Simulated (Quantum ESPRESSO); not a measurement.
# VOF: parallel and opposed starts

Does VOF prefer parallel or opposed moments, or none?

Program: Quantum ESPRESSO 7.5. Level of theory: LDA; plane waves with GBRV 1.5 LDA potentials, no spin-orbit coupling. Results are calculated unless marked as measured.

## 1. The starting structure

Symmetry: Cmmm, No. 65, orthorhombic system. The conventional cell has a = 6.437 Å, b = 7.030 Å, c = 3.083 Å, α = 90.00°, β = 90.00°, γ = 90.00°. Nearest to V lie 2 O at 1.93 Å and 4 F at 2.07 Å. V has 4 O at 2.01 Å and 2 F at 2.14 Å nearest. Nearest to O lie 3 V at 1.93 to 2.01 Å. F has 3 V at 2.07 to 2.14 Å nearest. Farther neighbours and most contacts between anions are not listed.

Coordinates:

```cif
data_structure
_symmetry_space_group_name_H-M 'P 1'
_symmetry_Int_Tables_number 1
_cell_length_a 4.7658
_cell_length_b 4.7658
_cell_length_c 3.0832
_cell_angle_alpha 90.000
_cell_angle_beta 90.000
_cell_angle_gamma 95.046
_cell_volume 69.76
loop_
_atom_site_label
_atom_site_type_symbol
_atom_site_fract_x
_atom_site_fract_y
_atom_site_fract_z
_atom_site_occupancy
V1 V 0.00000 0.00000 0.00000 1
V2 V 0.50000 0.50000 0.50000 1
O3 O 0.29974 0.29974 0.00000 1
O4 O 0.70026 0.70026 0.00000 1
F5 F 0.19582 0.80418 0.50000 1
F6 F 0.80418 0.19582 0.50000 1
```

The cell comes from Materials Project 2023-11-01, a database of computed structures, and need not be the stable phase.

## 2. Start 1: ferro ++

The signs are those of the starting moments on the seeded atoms, the atoms that are given a moment.

ASE passes magmoms on as starting_magnetization. pw.x reads values of 1 or more as Bohr magnetons; where all are smaller, it reads them as fractions of the valence charge.

pw.py reads:

```python
from ase import Atoms
from ase.calculators.espresso import Espresso, EspressoProfile

atoms = Atoms(['V', 'V', 'O', 'O', 'F', 'F'],
    cell=[[3.21828863, -3.51498205, 0.0],
         [3.21828863, 3.51498205, 0.0],
         [0.0, 0.0, 3.083181]],
    scaled_positions=[[0.0, 0.0, 0.0],
         [0.5, 0.5, 0.5],
         [0.299737, 0.299737, 0.0],
         [0.700263, 0.700263, 0.0],
         [0.19582, 0.80418, 0.5],
         [0.80418, 0.19582, 0.5]],
    pbc=True,
    magmoms=[2.0, 2.0, 0.0, 0.0, 0.0, 0.0])
input_data = {
    'control': {'calculation': 'scf', 'prefix': 'pwscf', 'outdir': './tmp', 'disk_io': 'nowf'},
    'system': {'ecutwfc': 40.0, 'ecutrho': 280.0, 'nbnd': 38, 'occupations': 'smearing', 'smearing': 'fd', 'degauss': 0.00734986, 'nspin': 2},
    'electrons': {'conv_thr': 1.2e-08, 'electron_maxstep': 150, 'mixing_beta': 0.3},
}
atoms.calc = Espresso(
    profile=EspressoProfile(command='mpirun -n 2 pw.x -nk 2', pseudo_dir='pseudo'),
    pseudopotentials={'F': 'f_lda_v1.4.uspp.F.UPF', 'O': 'o_lda_v1.2.uspp.F.UPF', 'V': 'v_lda_v1.4.uspp.F.UPF'},
    input_data=input_data,
    kpts=(8, 8, 8),
    koffset=(0, 0, 0))
energy = atoms.get_potential_energy(force_consistent=True)
print(f'free energy: {energy:.6f} eV')
print('site moments (muB):', atoms.get_magnetic_moments().round(3))
```

The run is started by

```
$ OMP_NUM_THREADS=1 python3 pw.py > pw.log
```

What it wrote:

```text
free energy: -6153.662260 eV
site moments (muB): [ 1.59   1.472 -0.07  -0.07   0.014  0.014]

--- espresso.pwo ---
Program PWSCF v.7.5 starts

Warning: card &CELL ignored
Warning: card &FCP ignored
Warning: card &RISM ignored

     Message from routine setup:
     using ibrav=0 with symmetry is DISCOURAGED, use correct ibrav instead

     K-points division:     npool     =       2
     Subspace diagonalization in iterative solution of the eigenvalue problem:

     G-vector sticks info
     --------------------
     sticks:   dense  smooth     PW     G-vecs:    dense   smooth      PW
     Sum        1787    1027    319                37273    16093    2823

     Using Slab Decomposition

     bravais-lattice index     =            0
     lattice parameter (alat)  =       9.0060  a.u.
     unit-cell volume          =     470.7320 (a.u.)^3
     number of atoms/cell      =            6
     number of atomic types    =            3
     number of electrons       =        52.00
     number of Kohn-Sham states=           38
     kinetic-energy cutoff     =      40.0000  Ry
     charge density cutoff     =     280.0000  Ry
     scf convergence threshold =      1.2E-08
     mixing beta               =       0.3000
     number of iterations used =            8  plain     mixing
     Exchange-correlation=  SLA  PZ   NOGX NOGC
                           (   1   1   0   0   0   0   0)

     celldm(1)=   9.005984  celldm(2)=   0.000000  celldm(3)=   0.000000
     celldm(4)=   0.000000  celldm(5)=   0.000000  celldm(6)=   0.000000

     crystal axes: (cart. coord. in units of alat)
               a(1) = (   0.675294  -0.737549   0.000000 )
               a(2) = (   0.675294   0.737549   0.000000 )
               a(3) = (   0.000000   0.000000   0.646944 )

     reciprocal axes: (cart. coord. in units 2 pi/alat)
               b(1) = (  0.740419 -0.677921  0.000000 )
               b(2) = (  0.740419  0.677921 -0.000000 )
               b(3) = ( -0.000000  0.000000  1.545729 )

     PseudoPot. # 1 for V  read from file:
     v_lda_v1.4.uspp.F.UPF
     Pseudo is Ultrasoft + core correction, Zval = 13.0
     Generated by new atomic code, or converted to UPF format
     Using radial grid of  853 points,  6 beta functions with:
                l(1) =   0
                l(2) =   0
                l(3) =   1
                l(4) =   1
                l(5) =   2
                l(6) =   2
     Q(r) pseudized with  8 coefficients,  rinner =    1.100   1.100   1.100
                                                       1.100   1.100

     PseudoPot. # 2 for O  read from file:
     o_lda_v1.2.uspp.F.UPF
     Pseudo is Ultrasoft + core correction, Zval =  6.0
     Generated by new atomic code, or converted to UPF format
     Using radial grid of  737 points,  5 beta functions with:
                l(1) =   0
                l(2) =   0
                l(3) =   1
                l(4) =   1
                l(5) =   2
     Q(r) pseudized with  8 coefficients,  rinner =    0.900   0.900   0.900
                                                       0.900   0.900

     PseudoPot. # 3 for F  read from file:
     f_lda_v1.4.uspp.F.UPF
     Pseudo is Ultrasoft, Zval =  7.0
     Generated by new atomic code, or converted to UPF format
     Using radial grid of  799 points,  4 beta functions with:
                l(1) =   0
                l(2) =   0
                l(3) =   1
                l(4) =   1
     Q(r) pseudized with  8 coefficients,  rinner =    0.950   0.950   0.950

     atomic species   valence    mass     pseudopotential
     V                13.00    50.94150     V ( 1.00)
     O                 6.00    15.99900     O ( 1.00)
     F                 7.00    18.99840     F ( 1.00)

     Starting magnetic structure
     atomic species   magnetization
     V               0.154
     O               0.000
     F               0.000

      8 Sym. Ops., with inversion, found

   Cartesian axes

     site n.     atom                  positions (alat units)
         1        V      tau(   1) = (   0.0000000   0.0000000   0.0000000  )
         2        V      tau(   2) = (   0.6752937   0.0000000   0.3234720  )
         3        O      tau(   3) = (   0.4048210  -0.0000000   0.0000000  )
         4        O      tau(   4) = (   0.9457664  -0.0000000   0.0000000  )
         5        F      tau(   5) = (   0.6752937   0.4486953   0.3234720  )
         6        F      tau(   6) = (   0.6752937  -0.4486953   0.3234720  )

     number of k points=   105  Fermi-Dirac smearing, width (Ry)=  0.0073

     Number of k-points >= 100: set verbosity='high' to print them.

     Dense  grid:    37273 G-vectors     FFT dimensions: (  48,  48,  32)

     Smooth grid:    16093 G-vectors     FFT dimensions: (  40,  40,  24)

     Check: negative core charge=   -0.000003
     Generating pointlists ...
     new r_m :   0.1670 (alat units)  1.5039 (a.u.) for type    1
     new r_m :   0.1670 (alat units)  1.5039 (a.u.) for type    2
     new r_m :   0.1789 (alat units)  1.6111 (a.u.) for type    3

     Initial potential from superposition of free atoms

     starting charge      51.9980, renormalised to      52.0000

     negative rho (up, down):  1.140E-03 8.336E-04
     Starting wfcs are   36 randomized atomic wfcs +    2 random wfcs

     Self-consistent Calculation

     iteration #  1     ecut=    40.00 Ry     beta= 0.30
     Davidson diagonalization with overlap
     ethr =  1.00E-02,  avg # of iterations =  5.2

     negative rho (up, down):  8.128E-04 1.444E-03

     total energy              =    -451.97305049 Ry
     estimated scf accuracy    <       1.39708919 Ry

     total magnetization       =     3.99 Bohr mag/cell
     absolute magnetization    =     4.03 Bohr mag/cell

     iteration #  2     ecut=    40.00 Ry     beta= 0.30
     Davidson diagonalization with overlap
     ethr =  2.69E-03,  avg # of iterations =  2.0

     negative rho (up, down):  6.217E-04 1.570E-03

     total energy              =    -451.97454437 Ry
     estimated scf accuracy    <       1.63128610 Ry

     total magnetization       =     3.42 Bohr mag/cell
     absolute magnetization    =     3.72 Bohr mag/cell

     iteration #  3     ecut=    40.00 Ry     beta= 0.30
     Davidson diagonalization with overlap
     ethr =  2.69E-03,  avg # of iterations =  1.3

     negative rho (up, down):  4.724E-04 1.669E-03

     total energy              =    -452.10416980 Ry
     estimated scf accuracy    <       5.36624908 Ry

     total magnetization       =     2.89 Bohr mag/cell
     absolute magnetization    =     2.98 Bohr mag/cell

     [... further iterations left out ...]

     iteration # 11     ecut=    40.00 Ry     beta= 0.30
     Davidson diagonalization with overlap
     ethr =  2.13E-08,  avg # of iterations =  1.0

     negative rho (up, down):  0.000E+00 2.695E-03

     total energy              =    -452.28587324 Ry
     estimated scf accuracy    <       0.00000058 Ry

     total magnetization       =     4.00 Bohr mag/cell
     absolute magnetization    =     4.32 Bohr mag/cell

     iteration # 12     ecut=    40.00 Ry     beta= 0.30
     Davidson diagonalization with overlap
     ethr =  1.11E-09,  avg # of iterations =  2.0

     negative rho (up, down):  0.000E+00 2.694E-03

     total energy              =    -452.28587344 Ry
     estimated scf accuracy    <       0.00000011 Ry

     total magnetization       =     4.00 Bohr mag/cell
     absolute magnetization    =     4.33 Bohr mag/cell

     iteration # 13     ecut=    40.00 Ry     beta= 0.30
     Davidson diagonalization with overlap
     ethr =  2.03E-10,  avg # of iterations =  1.5

     negative rho (up, down):  0.000E+00 2.694E-03

     total energy              =    -452.28587346 Ry
     estimated scf accuracy    <       0.00000001 Ry

     total magnetization       =     4.00 Bohr mag/cell
     absolute magnetization    =     4.33 Bohr mag/cell

     iteration # 14     ecut=    40.00 Ry     beta= 0.30
     Davidson diagonalization with overlap
     ethr =  2.76E-11,  avg # of iterations =  2.0

     negative rho (up, down):  0.000E+00 2.695E-03

     Magnetic moment per site  (integrated on atomic sphere of radius R)
     atom   1 (R=0.167)  charge=  9.6464  magn=  1.5902
     atom   2 (R=0.167)  charge=  9.6061  magn=  1.4719
     atom   3 (R=0.167)  charge=  5.2841  magn= -0.0695
     atom   4 (R=0.167)  charge=  5.2841  magn= -0.0695
     atom   5 (R=0.179)  charge=  6.6130  magn=  0.0136
     atom   6 (R=0.179)  charge=  6.6130  magn=  0.0136

     End of self-consistent calculation

     Number of k-points >= 100: set verbosity='high' to print the bands.

     the Fermi energy is     8.9482 ev

!    total energy              =    -452.28587347 Ry
     estimated scf accuracy    <          3.1E-09 Ry
     smearing contrib. (-TS)   =      -0.00951209 Ry
     internal energy E=F+TS    =    -452.27636137 Ry

     The total energy is F=E-TS. E is the sum of the following terms:
     one-electron contribution =    -208.13221008 Ry
     hartree contribution      =     126.89040586 Ry
     xc contribution           =     -71.28683978 Ry
     ewald contribution        =    -299.74771738 Ry

     total magnetization       =     4.00 Bohr mag/cell
     absolute magnetization    =     4.33 Bohr mag/cell

     convergence has been achieved in  14 iterations

=------------------------------------------------------------------------------=
   JOB DONE.
=------------------------------------------------------------------------------=
```

It took 2.7 min on 2 MPI ranks of AMD EPYC 7R43, shared host; peak memory 0.62 GiB; 5.4 min of CPU time.

Spin moment in the atom's sphere by atom:

| atom | spin moment in the atom's sphere (μB) |
| --- | --- |
| V1 | 1.59 |
| V2 | 1.47 |
| O3 | -0.07 |
| O4 | -0.07 |
| F5 | 0.01 |
| F6 | 0.01 |

Read from the output:

```yaml
smearing_term_ts: 0.1294 eV
magnetization: 3.999 μB
absolute_magnetization: 4.327 μB
final_state: ferromagnetic
```

[end of part 1 of 2]

[Logs and program files are shortened in this print: banners, set-up blocks, solver, clock and traceback lines can be left out without a mark of their own.]

[Logs are printed without paths, hosts, clocks, repeated set-up lines and the standing remarks that a program may print on its own settings, such as how far it seeks lower states.]

[Hosts, paths, dates, database ids (printed as entryN), source tags and the programs' standing remarks are cut or masked in the printed files.]

[Where a cell is said to come from a database of computed structures, the database is the Materials Project.]
